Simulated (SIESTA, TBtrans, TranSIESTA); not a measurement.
**Green-function transport: 7 atomic layers of Ge(001) between CoSi2(001) leads (relaxed at zero bias, lead layers held)**

A study of how the conductance of 7 atomic layers of Ge(001) between CoSi2(001) leads (relaxed at zero bias, lead layers held) changes with the level of theory. The current runs along the third cell vector; the first and last atoms are layers of the leads.

Main program and level: SIESTA 5.4.2, TranSIESTA 5.4.2 and TBtrans 5.4.2; PBE, numerical atomic orbitals (DZP), PseudoDojo norm-conserving files converted to PSML; other levels are named step by step, in the first sound run; inputs show where later runs differ.

## Step 1: The starting structure

The cell holds 45 atoms: 12 Co, 26 Si and 7 Ge. Its edges and angles: a = 3.818 Å, b = 3.818 Å, c = 44.426 Å, α = 90.0°, β = 90.0°, γ = 90.0°. Regions: left electrode layer, 12 atoms (4 Co and 8 Si); scattering region, 21 atoms (4 Co, 10 Si and 7 Ge); right electrode layer, 12 atoms (4 Co and 8 Si). The structure's axis is c.

## Step 2: Relaxation with the leads held

Contact distances set the coupling to the leads, so they are relaxed before any transport step; the lead layers are held so that they stay copies of the electrode cell.

The input, RELAX.fdf:

```
SystemLabel RELAX
NumberOfAtoms 45
NumberOfSpecies 3
%block ChemicalSpeciesLabel
  1 27 Co
  2 14 Si
  3 32 Ge
%endblock ChemicalSpeciesLabel
LatticeConstant 1.0 Ang
%block LatticeVectors
  3.818377 0.000000 0.000000
  0.000000 3.818377 0.000000
  0.000000 0.000000 44.426000
%endblock LatticeVectors
AtomicCoordinatesFormat Ang
%block AtomicCoordinatesAndAtomicSpecies
  0.000000 0.000000 0.675000 1
  1.909188 0.000000 2.025000 2
  0.000000 1.909188 2.025000 2
  1.909188 1.909188 3.375000 1
  1.909188 0.000000 4.725000 2
  0.000000 1.909188 4.725000 2
  0.000000 0.000000 6.075000 1
  1.909188 0.000000 7.425000 2
  0.000000 1.909188 7.425000 2
  1.909188 1.909188 8.775000 1
  1.909188 0.000000 10.125000 2
  0.000000 1.909188 10.125000 2
  0.000000 0.000000 11.475000 1
  1.909188 0.000000 12.825000 2
  0.000000 1.909188 12.825000 2
  1.909188 1.909188 14.175000 1
  1.909188 0.000000 15.525000 2
  0.000000 1.909188 15.525000 2
  0.000000 0.000000 16.975000 3
  1.909188 0.000000 18.496000 3
  1.909188 1.909188 20.017000 3
  0.000000 1.909188 21.538000 3
  0.000000 0.000000 23.059000 3
  1.909188 0.000000 24.580000 3
  1.909188 1.909188 26.101000 3
  1.909188 0.000000 27.551000 2
  0.000000 1.909188 27.551000 2
  0.000000 0.000000 28.901000 1
  1.909188 0.000000 30.251000 2
  0.000000 1.909188 30.251000 2
  1.909188 1.909188 31.601000 1
  1.909188 0.000000 32.951000 2
  0.000000 1.909188 32.951000 2
  0.000000 0.000000 34.301000 1
  1.909188 0.000000 35.651000 2
  0.000000 1.909188 35.651000 2
  1.909188 1.909188 37.001000 1
  1.909188 0.000000 38.351000 2
  0.000000 1.909188 38.351000 2
  0.000000 0.000000 39.701000 1
  1.909188 0.000000 41.051000 2
  0.000000 1.909188 41.051000 2
  1.909188 1.909188 42.401000 1
  1.909188 0.000000 43.751000 2
  0.000000 1.909188 43.751000 2
%endblock AtomicCoordinatesAndAtomicSpecies
XC.Functional GGA
XC.Authors PBE
PAO.BasisSize DZP
PAO.EnergyShift 0.01 Ry
PAO.SplitNorm 0.15
Mesh.Cutoff 250 Ry
ElectronicTemperature 800 K
Spin non-polarized
MaxSCFIterations 70
SCF.MustConverge true
SCF.DM.Tolerance 0.001
SCF.H.Tolerance 0.01 eV
SCF.Mixer.Method Pulay
SCF.Mixer.Weight 0.05
SCF.Mixer.History 10
WriteMullikenPop 1
%block kgrid.MonkhorstPack
  5 0 0 0.0
  0 5 0 0.0
  0 0 1 0.0
%endblock kgrid.MonkhorstPack
Diag.ParallelOverK true
MD.TypeOfRun Broyden
MD.Steps 16
MD.MaxForceTol 0.08 eV/Ang
MD.MaxDispl 0.15 Ang
Geometry.Must.Converge false
WriteForces true
WriteMDXmol true
%block Geometry.Constraints
  atom [1 -- 12]
  atom [34 -- 45]
%endblock Geometry.Constraints
```

On the command line:

```bash
OMP_NUM_THREADS=1 mpirun -n 4 siesta RELAX.fdf > relax.out
```

The log of the run:

```text
[set-up: chosen lines alone; mixer, timer, moment and ruler lines and repeats of a warning are left out throughout]
                           *  WELCOME TO SIESTA  *
reinit: Reading from file RELAX.fdf
reinit: System Label: RELAX
Semicore shell(s) with  8 electrons included in the valence for Co
Semicore shell(s) with 10 electrons included in the valence for Ge
%block PAO.Basis                 # Define Basis set
# WARNING: This information might be incomplete!
Co                    5                    # Species label, number of l-shells
 n=3   0   1                         # n, l, Nzeta
   2.290
   1.000
 n=4   0   2                         # n, l, Nzeta
   6.393      4.640
   1.000      1.000
 n=3   1   1                         # n, l, Nzeta
   2.537
   1.000
 n=4   1   1                         # n, l, Nzeta
   6.393
   1.000
 n=3   2   2                         # n, l, Nzeta
   3.921      2.439
   1.000      1.000
Si                    2                    # Species label, number of l-shells
 n=3   0   2                         # n, l, Nzeta
   5.392      3.847
   1.000      1.000
 n=3   1   2 P   1                   # n, l, Nzeta, Polarization, NzetaPol
   6.844      4.952
   1.000      1.000
Ge                    4                    # Species label, number of l-shells
 n=4   0   2                         # n, l, Nzeta
   5.264      3.748
   1.000      1.000
 n=4   1   2                         # n, l, Nzeta
   6.996      5.083
   1.000      1.000
 n=3   2   1                         # n, l, Nzeta
   2.782
   1.000
 n=4   2   1                         # n, l, Nzeta
   6.996
   1.000
%endblock PAO.Basis
siesta: System type = bulk
initatomlists: Number of atoms, orbitals, and projectors:     45   692   810
redata: Spin configuration                          = none
redata: Mesh Cutoff                                 =   250.0000 Ry
redata: Max. number of SCF Iter                     =       70
Total number of electrons:   406.000000
siesta: k-grid: Number of k-points = 13
  [ 1 -- 12 ]
  [ 34 -- 45 ]
                        Begin Broyden opt. move =      0
Attempting to read DM from file... Failed...
InitMesh: MESH = 40 x 40 x 432 = 691200
InitMesh: Mesh cutoff (required, used) =   250.000   261.333 Ry
[...]
iscf     Eharris(eV)        E_KS(eV)     FreeEng(eV)     dDmax    Ef(eV) dHmax(eV)
   scf:    1   -69176.050012   -69756.725395   -69757.140530  1.623996 -3.502419 41.005392
   scf:    2   -69850.105993   -69854.691428   -69855.008632  0.291391 -3.911219 70.169949
   scf:    3   -69776.403522   -69880.939850   -69881.225399  0.138994 -4.051403 47.923865
   scf:    4   -69946.910613   -69921.762512   -69922.037584  0.047898 -4.121506 28.719149
   scf:    5   -69970.939118   -69955.601413   -69955.836852  0.067869 -4.374484 18.424932
   scf:    6   -69969.398589   -69965.496249   -69965.737284  0.035529 -4.467997  7.225501
   scf:    7   -69966.622725   -69966.347321   -69966.596036  0.013814 -4.472615  2.654000
   scf:    8   -69966.302346   -69966.369819   -69966.619832  0.004068 -4.472873  2.516748
   scf:    9   -69966.465231   -69966.512719   -69966.769744  0.020283 -4.474565  3.286088
   scf:   10   -69967.023227   -69966.907913   -69967.161232  0.031098 -4.484822  1.897062
   scf:   11   -69967.147135   -69967.039177   -69967.294366  0.025268 -4.488206  2.150914
   scf:   12   -69967.234237   -69967.144957   -69967.403318  0.017400 -4.488297  1.328372
[... 150 or more further cycles, with the geometry moves between them ...]
   scf:    5   -69968.579162   -69963.161776   -69963.389453  0.028340 -4.480934 21.582984
   scf:    6   -69969.887489   -69968.549395   -69968.791147  0.017943 -4.461273  2.996705
   scf:    7   -69968.704122   -69968.647707   -69968.891761  0.004199 -4.455746  2.030909
   scf:    8   -69968.352379   -69968.627677   -69968.878136  0.007752 -4.448716  2.172821
   scf:    9   -69968.218538   -69968.600759   -69968.843989  0.007713 -4.455588  2.591963
   scf:   10   -69968.736953   -69968.699924   -69968.946222  0.003823 -4.452192  0.630039
   scf:   11   -69968.706674   -69968.703974   -69968.950709  0.000612 -4.451777  0.340111
   scf:   12   -69968.705052   -69968.705298   -69968.952590  0.000615 -4.451260  0.032315
   scf:   13   -69968.705140   -69968.705232   -69968.952616  0.000286 -4.451262  0.019786
   scf:   14   -69968.705126   -69968.705180   -69968.952622  0.000318 -4.451314  0.022899
   scf:   15   -69968.705197   -69968.705190   -69968.952629  0.000175 -4.451375  0.010052
   scf:   16   -69968.705180   -69968.705186   -69968.952631  0.000241 -4.451439  0.005333
SCF Convergence by DM+H criterion
max |DM_out - DM_in|         :     0.0002409736
max |H_out - H_in|      (eV) :     0.0053333766
SCF cycle converged after 16 iterations
[...]
siesta: E_KS(eV) =           -69968.7052
[...]
Max    0.066013    constrained
[...]
outcoor: Relaxed atomic coordinates (Ang):
[...]
siesta: Final energy (eV):
siesta:  Band Struct. =  -11026.864772
siesta:       Kinetic =   36112.793756
siesta:       Hartree =   25408.085337
siesta:         Edftu =       0.000000
siesta:       Eso     =       0.000000
siesta:    Ext. field =       0.000000
siesta:         Exch. =  -13664.901469
siesta:         Corr. =    -791.316147
siesta:     Bulk bias =       0.000000
siesta:   Exch.-corr. =  -14456.217616
siesta:  Ion-electron =  -87103.106340
siesta:       Ion-ion =  -29930.260322
siesta:       Ekinion =       0.000000
siesta: D3 dispersion =       0.000000
siesta:         Total =  -69968.705186
siesta:         Fermi =      -4.451439
[...]
WARNING: BASIS_ENTHALPY and BASIS_HARRIS_ENTHALPY files are deprecated. They will be removed in future releases.
[...]
Job completed
Job completed
```

It took 29 min on 4 MPI ranks of Arm Neoverse V1, shared host; peak memory 1.9 GiB.

Relaxation path:

| step | energy less that of the first step (eV) |
| --- | --- |
| 1 | 0.0000 |
| 2 | -0.6177 |
| 3 | -1.1560 |
| 5 | -1.3565 |
| 6 | -1.4118 |
| 7 | -1.4104 |
| 8 | -1.4131 |
| 10 | -1.4573 |
| 11 | -1.4666 |
| 12 | -1.4761 |

The atoms that moved most (Å):

| atom | dx | dy | dz | length |
| --- | --- | --- | --- | --- |
| Si26 | 0.000 | 0.000 | 0.365 | 0.365 |
| Si17 | 0.000 | 0.000 | -0.335 | 0.335 |
| Si29 | 0.000 | 0.000 | 0.181 | 0.181 |
| Si30 | 0.000 | 0.000 | 0.161 | 0.161 |
| Si27 | 0.000 | 0.000 | 0.152 | 0.152 |
| Si14 | 0.000 | 0.000 | -0.135 | 0.135 |
| Si18 | 0.000 | 0.000 | -0.132 | 0.132 |
| Co28 | 0.000 | 0.000 | 0.115 | 0.115 |

This step gave:

- free energy: -69968.9526 eV
- Fermi energy: -4.451 eV
- orbitals: 692
- largest force component on a free atom: 0.06601 eV/Å
- geometry steps: 13

The path lists 10 of the run's 13 geometries, picked evenly, with step numbers rebuilt afterwards that can be off by one. From the first geometry to the last the energy changes by -1.48 eV.

## Step 3: The electrode

This step: PBE, numerical atomic orbitals (DZP), PseudoDojo norm-conserving files converted to PSML; periodic bulk run (SIESTA 5.4.2).

System of this step: principal layer of the lead. Symmetry: Fm-3m, No. 225, cubic system. The conventional cell has a = 5.400 Å, b = 5.400 Å, c = 5.400 Å, α = 90.00°, β = 90.00°, γ = 90.00°. Nearest to Co lie 8 Si at 2.34 Å. Nearest to Si lie 4 Co at 2.34 Å. Farther neighbours are not listed.

First the electrode alone: a periodic run of one principal layer, saved for the self-energies. Its Fermi level is the reference for all that follows.

The input, ELEC.fdf:

```
SystemLabel ELEC
NumberOfAtoms 12
NumberOfSpecies 3
%block ChemicalSpeciesLabel
  1 27 Co
  2 14 Si
  3 32 Ge
%endblock ChemicalSpeciesLabel
LatticeConstant 1.0 Ang
%block LatticeVectors
  3.818377 0.000000 0.000000
  0.000000 3.818377 0.000000
  0.000000 0.000000 10.800000
%endblock LatticeVectors
AtomicCoordinatesFormat Ang
%block AtomicCoordinatesAndAtomicSpecies
  0.000000 0.000000 0.675000 1
  1.909188 0.000000 2.025000 2
  0.000000 1.909188 2.025000 2
  1.909188 1.909188 3.375000 1
  1.909188 0.000000 4.725000 2
  0.000000 1.909188 4.725000 2
  0.000000 0.000000 6.075000 1
  1.909188 0.000000 7.425000 2
  0.000000 1.909188 7.425000 2
  1.909188 1.909188 8.775000 1
  1.909188 0.000000 10.125000 2
  0.000000 1.909188 10.125000 2
%endblock AtomicCoordinatesAndAtomicSpecies
XC.Functional GGA
XC.Authors PBE
PAO.BasisSize DZP
PAO.EnergyShift 0.01 Ry
PAO.SplitNorm 0.15
Mesh.Cutoff 300 Ry
ElectronicTemperature 300 K
Spin non-polarized
MaxSCFIterations 200
SCF.MustConverge true
SCF.DM.Tolerance 0.0001
SCF.H.Tolerance 0.001 eV
SCF.Mixer.Method Pulay
SCF.Mixer.Weight 0.05
SCF.Mixer.History 10
WriteMullikenPop 1
%block kgrid.MonkhorstPack
  8 0 0 0.0
  0 8 0 0.0
  0 0 10 0.0
%endblock kgrid.MonkhorstPack
Diag.ParallelOverK true
TS.HS.Save true
TS.DE.Save true
```

On the command line:

```bash
OMP_NUM_THREADS=1 mpirun -n 4 siesta ELEC.fdf > dzp.lead.out
```

The log of the run:

```text
[set-up: chosen lines alone; mixer, timer, moment and ruler lines and repeats of a warning are left out throughout]
                           *  WELCOME TO SIESTA  *
reinit: Reading from file ELEC.fdf
reinit: System Label: ELEC
Semicore shell(s) with  8 electrons included in the valence for Co
Semicore shell(s) with 10 electrons included in the valence for Ge
%block PAO.Basis                 # Define Basis set
# WARNING: This information might be incomplete!
Co                    5                    # Species label, number of l-shells
 n=3   0   1                         # n, l, Nzeta
   2.290
   1.000
 n=4   0   2                         # n, l, Nzeta
   6.393      4.640
   1.000      1.000
 n=3   1   1                         # n, l, Nzeta
   2.537
   1.000
 n=4   1   1                         # n, l, Nzeta
   6.393
   1.000
 n=3   2   2                         # n, l, Nzeta
   3.921      2.439
   1.000      1.000
Si                    2                    # Species label, number of l-shells
 n=3   0   2                         # n, l, Nzeta
   5.392      3.847
   1.000      1.000
 n=3   1   2 P   1                   # n, l, Nzeta, Polarization, NzetaPol
   6.844      4.952
   1.000      1.000
Ge                    4                    # Species label, number of l-shells
 n=4   0   2                         # n, l, Nzeta
   5.264      3.748
   1.000      1.000
 n=4   1   2                         # n, l, Nzeta
   6.996      5.083
   1.000      1.000
 n=3   2   1                         # n, l, Nzeta
   2.782
   1.000
 n=4   2   1                         # n, l, Nzeta
   6.996
   1.000
%endblock PAO.Basis
siesta: System type = bulk
initatomlists: Number of atoms, orbitals, and projectors:     12   180   216
redata: Spin configuration                          = none
redata: Mesh Cutoff                                 =   300.0000 Ry
redata: Max. number of SCF Iter                     =      200
Total number of electrons:   100.000000
siesta: k-grid: Number of k-points = 360
Attempting to read DM from file... Failed...
InitMesh: MESH = 40 x 40 x 120 = 192000
InitMesh: Mesh cutoff (required, used) =   300.000   303.294 Ry
[...]
iscf     Eharris(eV)        E_KS(eV)     FreeEng(eV)     dDmax    Ef(eV) dHmax(eV)
   scf:    1   -17336.804356   -17513.898288   -17513.916211  1.617248 -3.523756 27.320898
   scf:    2   -17588.648639   -17556.135312   -17556.146834  0.121658 -4.101057 16.352059
   scf:    3   -17581.732503   -17578.272632   -17578.281596  0.139563 -4.805330  1.008269
   scf:    4   -17577.541704   -17578.135657   -17578.142839  0.069193 -4.886123  1.768895
   scf:    5   -17578.685868   -17578.592527   -17578.602638  0.065020 -4.789365  0.022102
   scf:    6   -17578.592077   -17578.592330   -17578.602472  0.000176 -4.788233  0.047811
   scf:    7   -17578.592452   -17578.592639   -17578.602754  0.002239 -4.790715  0.028105
   scf:    8   -17578.591873   -17578.592463   -17578.602660  0.000478 -4.787688  0.042551
mix: Pulay -- inversion failed, > SVD [rank/size] 4 / 7
   scf:    9   -17578.592739   -17578.592683   -17578.602829  0.000303 -4.789594  0.002075
   scf:   10   -17578.592682   -17578.592683   -17578.602830  0.000012 -4.789561  0.001275
   scf:   11   -17578.592683   -17578.592683   -17578.602830  0.000005 -4.789559  0.001184
   scf:   12   -17578.592685   -17578.592684   -17578.602829  0.000011 -4.789621  0.002478
   scf:   13   -17578.592679   -17578.592681   -17578.602830  0.000047 -4.789510  0.000225
SCF Convergence by DM+H criterion
max |DM_out - DM_in|         :     0.0000471355
max |H_out - H_in|      (eV) :     0.0002252074
SCF cycle converged after 13 iterations
[...]
siesta: E_KS(eV) =           -17578.5927
[...]
Max    0.000006    constrained
[...]
siesta: Final energy (eV):
siesta:  Band Struct. =   -2894.542474
siesta:       Kinetic =    7741.752893
siesta:       Hartree =    6488.303099
siesta:         Edftu =       0.000000
siesta:       Eso     =       0.000000
siesta:    Ext. field =       0.000000
siesta:         Exch. =   -3214.535446
siesta:         Corr. =    -186.558356
siesta:     Bulk bias =       0.000000
siesta:   Exch.-corr. =   -3401.093802
siesta:  Ion-electron =  -20954.145158
siesta:       Ion-ion =   -7453.409713
siesta:       Ekinion =       0.000000
siesta: D3 dispersion =       0.000000
siesta:         Total =  -17578.592681
siesta:         Fermi =      -4.789510
[...]
WARNING: BASIS_ENTHALPY and BASIS_HARRIS_ENTHALPY files are deprecated. They will be removed in future releases.
[...]
Mulliken Atomic Populations:
Atom #   charge [q] valence [e]  Species
     1     0.385471   16.614529  Co
     2    -0.192736    4.192736  Si
     3    -0.192736    4.192736  Si
     4     0.385471   16.614529  Co
     5    -0.192736    4.192736  Si
     6    -0.192736    4.192736  Si
     7     0.385471   16.614529  Co
     8    -0.192736    4.192736  Si
     9    -0.192736    4.192736  Si
    10     0.385471   16.614529  Co
    11    -0.192736    4.192736  Si
    12    -0.192735    4.192735  Si
--------------------
 Total    -0.000000
[...]
Job completed
Job completed
```

It took 55 s on 4 MPI ranks; peak memory 0.94 GiB.

Numbers from this step:

| Item | Value |
| --- | --- |
| free energy | -17578.6028 eV |
| Fermi energy | -4.790 eV |
| orbitals | 180 |
| largest coupling past the next principal layer | 0 eV |

SIESTA lists orbital radii in bohr. The longest on the lead's atoms, 6.84 bohr, is 3.62 Å, so two such orbitals overlap up to 7.24 Å; the nearest atoms of layers two apart are 12.30 Å apart. The projectors of the pseudopotentials let the Hamiltonian reach a little farther than the overlap.

The open system couples each principal layer to its neighbours alone. The stored Hamiltonian has no element past the next layer.

(Continued in part 2 of 4.)

[Logs are printed without paths, hosts, clocks, repeated set-up lines and the standing remarks that a program may print on its own settings, such as how far it seeks lower states.]

[Hosts, paths, dates, database ids (printed as entryN), source tags and the programs' standing remarks are cut or masked in the printed files.]

[The hand estimate by Mott's formula is printed only where it lies within 25 % of the full integral.]
